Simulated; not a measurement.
# B on Au(111): change of the work function, part 3 of 5

How does B on the fcc site change the work function of Au(111) as the layer fills?

Plane-wave DFT, PBE, built-in PAW (the session's first sound run).

So far, work function, upper face (eV): step 2 (the clean slab) 5.16; step 3 (37 atoms, coverage 0.111 ML, cell 3x3) 5.19.

### Step 4. Adsorbate added, k-mesh 6×6×1, coverage 0.25 ML

System of this step: BAu16 (B/Au(111)). The cell holds 17 atoms: 16 Au and 1 B. Cell: a = 5.770 Å, b = 5.770 Å, c = 26.729 Å, α = 90.0°, β = 90.0°, γ = 60.0°. Vacuum lies along c.

Another coverage, to see how the dipoles act on each other as their distance changes.

Contents of input.yaml:

```yaml
crystal:
  lattice:
    - [5.7699913344, 0.0, 0.0]
    - [2.8849956672, 4.9969590752, 0.0]
    - [0.0, 0.0, 26.7293090083]
  atoms:
    - { symbol: Au, position: [0.0, 0.0, 0.3367090409] }
    - { symbol: Au, position: [0.1666666667, 0.1666666667, 0.4248366127] }
    - { symbol: Au, position: [0.3333333333, 0.3333333333, 0.5160101482] }
    - { symbol: Au, position: [0.0, 0.0, 0.6095215355] }
    - { symbol: Au, position: [0.0, 0.5, 0.3367090409] }
    - { symbol: Au, position: [0.1666666667, 0.6666666667, 0.4248366127] }
    - { symbol: Au, position: [0.3333333333, 0.8333333333, 0.5160101482] }
    - { symbol: Au, position: [0.0, 0.5, 0.6095215355] }
    - { symbol: Au, position: [0.5, 0.0, 0.3367090409] }
    - { symbol: Au, position: [0.6666666667, 0.1666666667, 0.4248366127] }
    - { symbol: Au, position: [0.8333333333, 0.3333333333, 0.5160101482] }
    - { symbol: Au, position: [0.5, 0.0, 0.6095215355] }
    - { symbol: Au, position: [0.5, 0.5, 0.3367090409] }
    - { symbol: Au, position: [0.6666666667, 0.6666666667, 0.4248366127] }
    - { symbol: Au, position: [0.8333333333, 0.8333333333, 0.5160101482] }
    - { symbol: Au, position: [0.5, 0.5, 0.6095215355] }
    - { symbol: B, position: [0.1666666667, 0.1666666667, 0.6632909591] }
kpoints:
  mp_grid: { grid: [6, 6, 1] }
hamiltonian:
  xc: pbe
scf:
  occupations: { method: fermi_dirac, width: 0.1 }
  convergence: { dr2_threshold: 1.0e-08 }
efield:
  axis: 3
  dipole_correction: true
  ramp_position: 0.97
  ramp_width: 0.06
relax:
  f_tol: 0.02
  max_steps: 60
  constraints: [{ sites: [0, 1, 4, 5, 8, 9, 12, 13] }]
output:
  bader: true
  dos: { projected: true, e_range: [-8, 4] }
  write_potential: true
  write_density: true
  volumetric_format: npy
  elf: true
```

Run with:

```
dft run input.yaml --threads 4 --pin off --max-ram 12288MiB --backend cpu --events-out ev --progress --plain --runs-dir out
```

Numbers of over 12 decimals in the logs are rounded to 6 here.

What it wrote:

```text
[...]
Crystal: 17 atoms, lattice volume = 770.670 Å³
Basis set: ecut = 420 eV, 15125 PW (Γ), exchange–correlation on 80×80×360 points (8 copies of the dense FFT grid, shifted against one another)
Bands: 185, of which v1, the nominal top of the filled ones, is band 154 counted from 1 (153 counted from 0)
Symmetry: 6 space group operations
[...]
k-points: 7 of 36 (time reversal used)
[...]
SCF iter   1: F=—  HF=-210540.366508 eV  |F-HF|=—  |Δ(HF+E_count)|=         —  Δρ=3.52e-3  dr2=1.47e0  ethr=1.77e-3  p=-0.051 e·Å  D=-1.19e-2 V/Å  ΔV_dip=0.32 eV  dr2_dipole=1.23e-1  V_vac-E_F(+/−)=5.07/4.75 eV  ⟨swp⟩=6.9  Hψ=5275  notcnv=0  defer=72
[...]
SCF iter  10: F=-210540.327439 eV  HF=-210540.327439 eV  |F-HF|=1.00e-8  |Δ(HF+E_count)|=   6.02e-8  Δρ=3.08e-7  dr2=1.13e-9  ethr=3.26e-12  p=-0.019 e·Å  D=-4.45e-3 V/Å  ΔV_dip=0.12 eV  dr2_dipole=5.67e-11  V_vac-E_F(+/−)=5.30/5.18 eV  ⟨swp⟩=10.0  Hψ=8341  notcnv=0
SCF 1 converged in 10 iterations: F = -210540.327439 eV  dr2 = 1.13e-9
[...]
relax step   1: F+E_penalty+E_count = -210540.32743886 eV  Δ(F+E_penalty+E_count) = +0.000e0 eV  max|allowed force component| = 1.925e0 eV/Å  Δτ_max = 0.0000 Å  (10 SCF iters, accepted)
[...]
SCF iter   9: F=-210540.586006 eV  HF=-210540.586006 eV  |F-HF|=2.16e-8  |Δ(HF+E_count)|=   3.48e-8  Δρ=6.68e-7  dr2=7.37e-9  ethr=3.26e-12  p=-0.004 e·Å  D=-9.73e-4 V/Å  ΔV_dip=0.03 eV  dr2_dipole=3.39e-10  V_vac-E_F(+/−)=5.20/5.18 eV  ⟨swp⟩=16.4  Hψ=9759  notcnv=0
SCF 2 converged in 9 iterations: F = -210540.586006 eV  dr2 = 7.37e-9
relax step   2: F+E_penalty+E_count = -210540.58600593 eV  Δ(F+E_penalty+E_count) = -2.586e-1 eV  max|allowed force component| = 1.358e0 eV/Å  Δτ_max = 0.1741 Å  (9 SCF iters, accepted)
SCF iter   1: F=—  HF=-210540.672112 eV  |F-HF|=—  |Δ(HF+E_count)|=         —  Δρ=6.02e-3  dr2=3.70e-1  ethr=4.62e-4  p=-0.004 e·Å  D=-9.72e-4 V/Å  ΔV_dip=0.03 eV  dr2_dipole=1.08e-2  V_vac-E_F(+/−)=5.20/5.17 eV  ⟨swp⟩=4.6  Hψ=3781  notcnv=0  defer=114
[...]
SCF iter  10: F=-210540.586521 eV  HF=-210540.586521 eV  |F-HF|=7.80e-9  |Δ(HF+E_count)|=   5.53e-9  Δρ=3.58e-7  dr2=1.14e-9  ethr=3.26e-12  p=0.011 e·Å  D=2.69e-3 V/Å  ΔV_dip=-0.07 eV  dr2_dipole=3.15e-11  V_vac-E_F(+/−)=5.10/5.17 eV  ⟨swp⟩=15.7  Hψ=9575  notcnv=0
SCF 3 converged in 10 iterations: F = -210540.586521 eV  dr2 = 1.14e-9
[...]
relax step   3: F+E_penalty+E_count = -210540.58652065 eV  Δ(F+E_penalty+E_count) = -5.147e-4 eV  max|allowed force component| = 1.555e0 eV/Å  Δτ_max = 0.1949 Å  (10 SCF iters, accepted)
[...]
relax step   4: F+E_penalty+E_count = -210540.73592471 eV  Δ(F+E_penalty+E_count) = -1.494e-1 eV  max|allowed force component| = 6.267e-2 eV/Å  Δτ_max = 0.0634 Å  (9 SCF iters, accepted)
[...]
relax step   5: F+E_penalty+E_count = -210540.73633446 eV  Δ(F+E_penalty+E_count) = -4.097e-4 eV  max|allowed force component| = 2.598e-2 eV/Å  Δτ_max = 0.0294 Å  (7 SCF iters, accepted)
SCF iter   1: F=—  HF=-210540.736350 eV  |F-HF|=—  |Δ(HF+E_count)|=         —  Δρ=2.29e-4  dr2=3.85e-4  ethr=1.45e-6  p=0.006 e·Å  D=1.31e-3 V/Å  ΔV_dip=-0.03 eV  dr2_dipole=1.48e-5  V_vac-E_F(+/−)=5.14/5.18 eV  ⟨swp⟩=3.0  Hψ=2529  notcnv=0  defer=105
[...]
SCF iter   6: F=-210540.736562 eV  HF=-210540.736562 eV  |F-HF|=4.46e-8  |Δ(HF+E_count)|=   1.72e-7  Δρ=6.97e-7  dr2=5.55e-9  ethr=3.26e-12  p=0.006 e·Å  D=1.37e-3 V/Å  ΔV_dip=-0.04 eV  dr2_dipole=5.39e-11  V_vac-E_F(+/−)=5.14/5.18 eV  ⟨swp⟩=13.4  Hψ=9727  notcnv=0
SCF 6 converged in 6 iterations: F = -210540.736562 eV  dr2 = 5.55e-9
[...]
relax step   6: F+E_penalty+E_count = -210540.73656209 eV  Δ(F+E_penalty+E_count) = -2.276e-4 eV  max|allowed force component| = 2.306e-3 eV/Å  Δτ_max = 0.0131 Å  (6 SCF iters, accepted)
[...]
SCF converged after 6 iterations
Free energy (F): -210540.736562 eV
[...]
Internal energy: -210540.522639 eV  (E = F + TS)
E sigma→0 (E₀):  -210540.629600 eV
Entropy (-TS):   -0.213923 eV (-12.584 meV/atom)
Fermi energy:    4.093719 eV
Dipole field:    D = 0.001362 V/Å  (p = 0.005803 e·Å, saw-weighted, corrected)
Work function:   Φ+ = 5.1393 eV   Φ− = 5.1757 eV
[...]
--- Forces (eV/Å), atoms counted from 1 ---
  atom   1  Au     0.01894394     0.01093729    -0.49811391
  atom   2  Au     0.00000000     0.00000000     0.47122759
  atom   3  Au     0.00042668     0.00024634    -0.00191011
  atom   4  Au    -0.00013486    -0.00007786     0.00048504
  atom   5  Au    -0.00000000    -0.02187458    -0.49811391
  atom   6  Au    -0.04764479     0.02750773     0.52655005
  atom   7  Au     0.00000000    -0.00049269    -0.00191011
  atom   8  Au     0.00000000     0.00015572     0.00048504
  atom   9  Au    -0.01894394     0.01093729    -0.49811391
  atom  10  Au     0.00000000    -0.05501546     0.52655005
  atom  11  Au    -0.00042668     0.00024634    -0.00191011
  atom  12  Au     0.00013486    -0.00007786     0.00048504
  atom  13  Au    -0.00000000     0.00000000    -0.55434417
  atom  14  Au     0.04764479     0.02750773     0.52655005
  atom  15  Au     0.00000000    -0.00000000    -0.00103231
  atom  16  Au     0.00000000    -0.00000000     0.00230635
  atom  17  B      0.00000000    -0.00000000     0.00078700
  max |Σ_I F_I| component: 2.23e-5 eV/Å
--- Band table (eV; the first three rows and the last of 7) ---
  k-point 0: bands = [... 150 lower, 3.8725, 3.8725, 4.4233, 4.6416, 4.6416, 5.0969, 5.0969, 5.1561, ... 27 higher]
  k-point 1: bands = [... 150 lower, 3.6359, 3.8182, 4.0725, 4.1472, 4.3097, 4.4117, 5.1119, 5.2317, ... 27 higher]
  k-point 2: bands = [... 150 lower, 3.1209, 3.7214, 3.9792, 4.2268, 4.2860, 4.7386, 5.0291, 5.2545, ... 27 higher]
  k-point 6: bands = [... 150 lower, 2.5834, 2.7825, 2.8821, 4.0968, 4.3041, 4.7254, 5.4990, 5.9032, ... 27 higher]
--- Relaxed structure (6 steps of the walk, 6 accepted, 0 SCFs on fresh bases) ---
  F+E_penalty+E_count = -210540.73656209 eV   max|allowed force component| = 2.306e-3 eV/Å
  atoms:
    - { symbol: Au, position: [-1.795949010449182e-17, -1.7959490104491818e-17, 0.336709] }
    - { symbol: Au, position: [0.166667, 0.166667, 0.4248366127] }
    - { symbol: Au, position: [0.332767, 0.332767, 0.515808] }
    - { symbol: Au, position: [-0.00674613, -0.00674613, 0.613193] }
    - { symbol: Au, position: [2.7755575615628914e-17, 0.500000, 0.336709] }
    - { symbol: Au, position: [0.166667, 0.666667, 0.4248366127] }
    - { symbol: Au, position: [0.332767, 0.834466, 0.515808] }
    - { symbol: Au, position: [-0.00674613, 0.513492, 0.613193] }
    - { symbol: Au, position: [0.500000, -1.7959490104491818e-17, 0.336709] }
    - { symbol: Au, position: [0.666667, 0.166667, 0.4248366127] }
    - { symbol: Au, position: [0.834466, 0.332767, 0.515808] }
    - { symbol: Au, position: [0.513492, -0.00674613, 0.613193] }
    - { symbol: Au, position: [0.500000, 0.500000, 0.336709] }
    - { symbol: Au, position: [0.666667, 0.666667, 0.4248366127] }
    - { symbol: Au, position: [0.833333, 0.833333, 0.519199] }
    - { symbol: Au, position: [0.500000, 0.500000, 0.607581] }
    - { symbol: B, position: [0.166667, 0.166667, 0.652268] }
--- Bader charges: 17 sites ---
  site symbol  charge [e]  shift [e]
     0     Au     -0.0286     0.0000
     1     Au      0.0341     0.0000
     2     Au     -0.0043     0.0000
     3     Au     -0.1710     0.0027
     4     Au     -0.0286     0.0000
     5     Au      0.0376     0.0000
     6     Au     -0.0043     0.0000
     7     Au     -0.1710     0.0027
     8     Au     -0.0286     0.0000
     9     Au      0.0376     0.0000
    10     Au     -0.0043     0.0000
    11     Au     -0.1710     0.0027
    12     Au     -0.0270     0.0000
    13     Au      0.0377     0.0000
    14     Au     -0.0602     0.0000
    15     Au      0.0077     0.0000
    16      B      0.5441     0.0081
  estimated error of the sums over rays = 2.6e-4 e
```

Elapsed: 3.8 min, on 4 threads of Arm Neoverse V1, shared host; peak memory 3.4 GiB; 15 min of CPU time.

Step by step:

```
step  energy less that of the first step (eV)  largest force component (eV/Å)
   1                                   0.0000                          1.9250
   2                                  -0.2586                          1.3582
   3                                  -0.2591                          1.5546
   4                                  -0.4085                          0.0627
   5                                  -0.4089                          0.0260
   6                                  -0.4091                          0.0023
```

The run keeps the 6 symmetry operations that it works with, so distortions that break them were not tested.

The atoms that moved most (Å):

```
atom      dx      dy      dz  length
 B17   0.000   0.000  -0.295   0.295
 Au4  -0.058  -0.034   0.098   0.119
Au12   0.058  -0.034   0.098   0.119
 Au8   0.000   0.067   0.098   0.119
Au15   0.000   0.000   0.085   0.085
Au16   0.000   0.000  -0.052   0.052
 Au3  -0.005  -0.003  -0.005   0.008
Au11   0.005  -0.003  -0.005   0.008
```

The relaxed structure:

```xyz
17
Lattice="5.7700 0.0000 0.0000 2.8850 4.9970 0.0000 0.0000 0.0000 26.7293" Properties=species:S:1:pos:R:3
Au    0.0000    0.0000    9.0000
Au    1.4425    0.8328   11.3556
Au    2.8801    1.6628   13.7872
Au   -0.0584   -0.0337   16.3902
Au    1.4425    2.4985    9.0000
Au    2.8850    3.3313   11.3556
Au    4.3275    4.1698   13.7872
Au    1.4425    2.5659   16.3902
Au    2.8850    0.0000    9.0000
Au    4.3275    0.8328   11.3556
Au    5.7749    1.6628   13.7872
Au    2.9434   -0.0337   16.3902
Au    4.3275    2.4985    9.0000
Au    5.7700    3.3313   11.3556
Au    7.2125    4.1641   13.8778
Au    4.3275    2.4985   16.2402
B     1.4425    0.8328   17.4347
```

This step gave:

* energy at zero smearing: -210540.6296 eV
* work function, upper face: 5.139 eV
* work function, lower face: 5.176 eV
* dipole along the normal: 0.005803 e·Å
* step between the vacuum levels: -0.03642 eV

The density of states has structure finer than the step of the table below, so its rows give means over 0.25 eV, whole bins alone (the curve runs from -8 to 1.98 eV). Peaks (eV: height): -5.170: 104, -4.690: 60.9, -4.300: 60.8, -4.150: 64.7, -3.430: 52.2, -2.950: 54.6, -2.230: 74.3.

The density of states by energy, zero at the Fermi level; means over each step:

energy (eV), density of states (states/eV a cell) and a bar:
```
    -7.75          3 #
    -7.50          2 
    -7.25          5 ##
    -7.00          8 ####
    -6.75         12 #######
    -6.50         17 ###########
    -6.25         23 ###############
    -6.00         32 ######################
    -5.75         28 ###################
    -5.50         22 ##############
    -5.25         34 #######################
    -5.00         27 ##################
    -4.75         41 ############################
    -4.50         38 ##########################
    -4.25         42 #############################
    -4.00         39 ###########################
    -3.75         30 #####################
    -3.50         35 ########################
    -3.25         28 ###################
    -3.00         39 ###########################
    -2.75         37 #########################
    -2.50         32 #####################
    -2.25         43 ##############################
    -2.00         35 ########################
    -1.75         17 ###########
    -1.50          7 ###
    -1.25          8 ####
    -1.00          5 ##
    -0.75          4 #
    -0.50          5 ##
    -0.25          8 #####
     0.00          5 ##
     0.25          8 ####
     0.50          3 #
     0.75          3 #
     1.00          7 ####
     1.25          7 ###
     1.50          5 ##
     1.75          6 ###
```

Projected DOS per atom over height of the atomic layer and energy from the Fermi level. Layers: Au4 Au4 Au4 Au4 B from below.

Ten even steps from '_' (0.04 states/eV) to '@' (3.01 states/eV), each cell a mean:
```
________::
________::
________--
________::
..______::
________::
________..
..........
****++::__
@@%%##++__
%%++####..
##==##**__
%%++++##__
@@%%%%##__
**%%##%%__
==++####..
--====**..
++%%++++..
::++----__
..::..::..
__________
__________
```
Columns: height of the atomic layer (Å) from 9 to 17.4 (not evenly spaced); rows upwards: energy from the Fermi level (eV) from -7.96 to 1.95.

ELF in the ca plane at fractional y = 0.167, with atoms of Au and B within 0.2 Å of it. It is the smooth field of the valence electrons, not physical close to the nuclei.

Ten even steps from '0' (0.00) to '9' (0.75), each cell a mean:
```
55432223222345543223454456542100000000000000
55432223222345543224454333210000000000000000
44322355432234432223443332100000000000000000
32223577753222322122333221000000000000000000
22223689863222221112233211000000000000000000
22223688753222221112333211000000000000000000
33322466642233332123333321100000000000000000
44322334322234442223444332210000000000000000
55432222222345543224554444421000000000000000
44322334322244543223444678753100000000000000
33222466642233332112346899985210000000000000
22223688753222221111256336996310000000000000
22223689863222221111255105997410000000000000
32223577753222322112347768986310000000000000
44322355432234432123345799874200000000000000
```
Columns run along c (16.0 Å, from fractional 0.33 to 0.93 of the cell), rows up along a (5.8 Å). Atoms in or near the plane, at fractional coordinates: Au at (0.42, 0.17), Au at (0.42, 0.67), B at (0.65, 0.17).

Valence density in the ca plane at fractional y = 0.167, with atoms of Au and B within 0.2 Å of it. It is the smooth field of the valence electrons, not physical close to the nuclei.

Ten steps, logarithmic in the rise over the least value, from '0' (0 e/Å³) to '9' (13 e/Å³), each cell a mean:
```
55421222221245542123454321000000000000000000
55421222221245542123454210000000000000000000
43322355532234432122343210000000000000000000
22223688752222221112222100000000000000000000
22123799963112211111221100000000000000000000
22223699863112211111222100000000000000000000
33222477642223321112332110000000000000000000
54322234322234432123444210000000000000000000
55421222211245542223554311000000000000000000
44322234322234532123444321100000000000000000
33222477642223321112233332100000000000000000
22223699863222211111223333210000000000000000
22124799963212211111223333210000000000000000
22223688752222221111233333100000000000000000
44322355432234432112343332100000000000000000
```
Columns run along c (16.0 Å, from fractional 0.33 to 0.93 of the cell), rows up along a (5.8 Å). Atoms in or near the plane, at fractional coordinates: Au at (0.42, 0.17), Au at (0.42, 0.67), B at (0.65, 0.17).

Electrostatic potential energy in the ca plane at fractional y = 0.167, with atoms of Au and B within 0.2 Å of it. With pseudopotentials it is smooth inside the atoms' cores, unlike the true potential.

Ten even steps from '0' (-43 eV) to '9' (9 eV), each cell a mean:
```
44789988899874468997556899999999999999999999
45789988899874468987546899999999999999999999
77898754589987789998778999999999999999999999
88998300148998899999889999999999999999999999
99997100027999999999999999999999999999999999
99997200038999999999999999999999999999999999
88898521368988889998878999999999999999999999
56789877789875578998657899999999999999999999
44789988899864468987546899999999999999999999
56789877789875578998767889999999999999999999
88898521368988889999887657999999999999999999
99997200038999999999985003899999999999999999
99997100027999999999984002799999999999999999
88998300058998899999886325899999999999999999
77898754589987789998777788999999999999999999
```
Columns run along c (16.0 Å, from fractional 0.33 to 0.93 of the cell; values clipped at the 3rd and 97th percentile), rows up along a (5.8 Å). Atoms in or near the plane, at fractional coordinates: Au at (0.42, 0.17), Au at (0.42, 0.67), B at (0.65, 0.17).

The relaxation took 6 steps and lowered the energy by 0.41 eV; the largest force on the free atoms ends at 0.0023 eV/Å.

By hand: a sheet of dipoles makes a step −p/(ε₀A) in the electron's potential. With e/ε₀ = 180.95 V·Å, p = 0.005803 e·Å and A = 28.83 Å², that is −180.95 × (0.005803) / 28.83 = -0.036 eV, and the two vacuum levels of the run differ by -0.036 eV.

The covered face has 5.14 eV, -0.02 eV against the clean one; the bare back face has moved by +0.09 eV, a measure of how thin the slab is.

[end of part 3 of 5]

[Logs are printed without paths, hosts, clocks, repeated set-up lines and the standing remarks that a program may print on its own settings, such as how far it seeks lower states.]

[Hosts, paths, dates, database ids (printed as entryN), source tags and the programs' standing remarks are cut or masked in the printed files.]

[Maps of the electrostatic potential energy from the program leave out the sawtooth potential of an applied field or a dipole correction, so their vacuum need not be flat; planar profiles and work functions include it.]
